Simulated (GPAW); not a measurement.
# Mo2COS MXene monolayer: dipole along the normal against field, fitted and tested on a withheld row

System: Mo2COS MXene monolayer, 1 S, 2 Mo, 1 C and 1 O in the cell. Cell as run: a = 3.150, b = 3.150, c = 18.965 Å, angles 90.0, 90.0, 120.0°, 5 atoms. From the study “Mo2COS MXene monolayer in an electric field”.

Method: GPAW, PAW setups; layer in a repeated cell with vacuum, relaxation of atoms and in-plane cell; induced dipole against applied field (GPAW 26.7.0). Settings shared by all rows: cutoff 500 eV. The relaxation of atoms and cell ran in a fully periodic cell without the dipole layer, so the atoms of this polar layer felt a small spurious field. The layer's cell and atoms come from the relaxation; spin-orbit coupling and temperature are left out.

Results; the value marked ? is withheld:

```
field (V/Å)  dipole along the normal (e·Å)
       -0.2                        -0.1069
       -0.1                        -0.0762
      -0.05                              ?
          0                        -0.0451
       0.05                        -0.0300
        0.1                        -0.0146
        0.2                         0.0162
        0.3                         0.0471
```

Choose a law, fit it, and give the withheld dipole along the normal (field = -0.05 V/Å).

**Law.** In a weak field the induced dipole is proportional to the field, so the points should lie on a straight line whose intercept is the permanent dipole. In symbols, p = c0 + c1 F, with dipole along the normal in e·Å.

**Fit.** Least squares on 7 rows: the means are 0.05 for F and -0.0299286 for the value; the sums about the means are Sxx = 0.175 and Sxy = 0.053885. So c1 = Sxy/Sxx = 0.307914 and c0 = -0.0299286 − c1 × 0.05 = -0.045324.

```
field (V/Å)  computed       fit  computed − fit
       -0.2   -0.1069  -0.10691         0.00001
       -0.1   -0.0762  -0.07612        -0.00008
          0   -0.0451  -0.04532         0.00022
       0.05   -0.0300  -0.02993        -0.00007
        0.1   -0.0146  -0.01453        -0.00007
        0.2    0.0162   0.01626        -0.00006
        0.3    0.0471   0.04705         0.00005
```

The slope, 0.308 e Å²/V, is the response of the cell; times 14.40 eV Å it is a polarisability volume α of 4.43 Å³. Over the cell's area of 8.593 Å², 4πα/A = 6.48 Å, which in a slab model is d (1 − 1/ε).

**Prediction.** At field = -0.05 V/Å the law predicts -0.06072 e·Å. The computed value is -0.0608 e·Å, 0.00008 below the prediction (0.1 % of it). The row lies between fitted rows, so this is an interpolation. The miss is smaller than the rms residual of the fit, 0.00010.

Measured cost of this study's runs, whether or not they are used above (GPAW, whole script, PBE, Mo2CSO, 5 atoms, k-mesh 12×12, cutoff 500 eV): 8 runs, 59 s to 2.8 min each, on 1 thread of AMD EPYC 7R13 (Zen 3), shared host.

[Logs are printed without paths, hosts, clocks, repeated set-up lines and the standing remarks that a program may print on its own settings, such as how far it seeks lower states.]

[Hosts, paths, dates, database ids (printed as entryN), source tags and the programs' standing remarks are cut or masked in the printed files.]
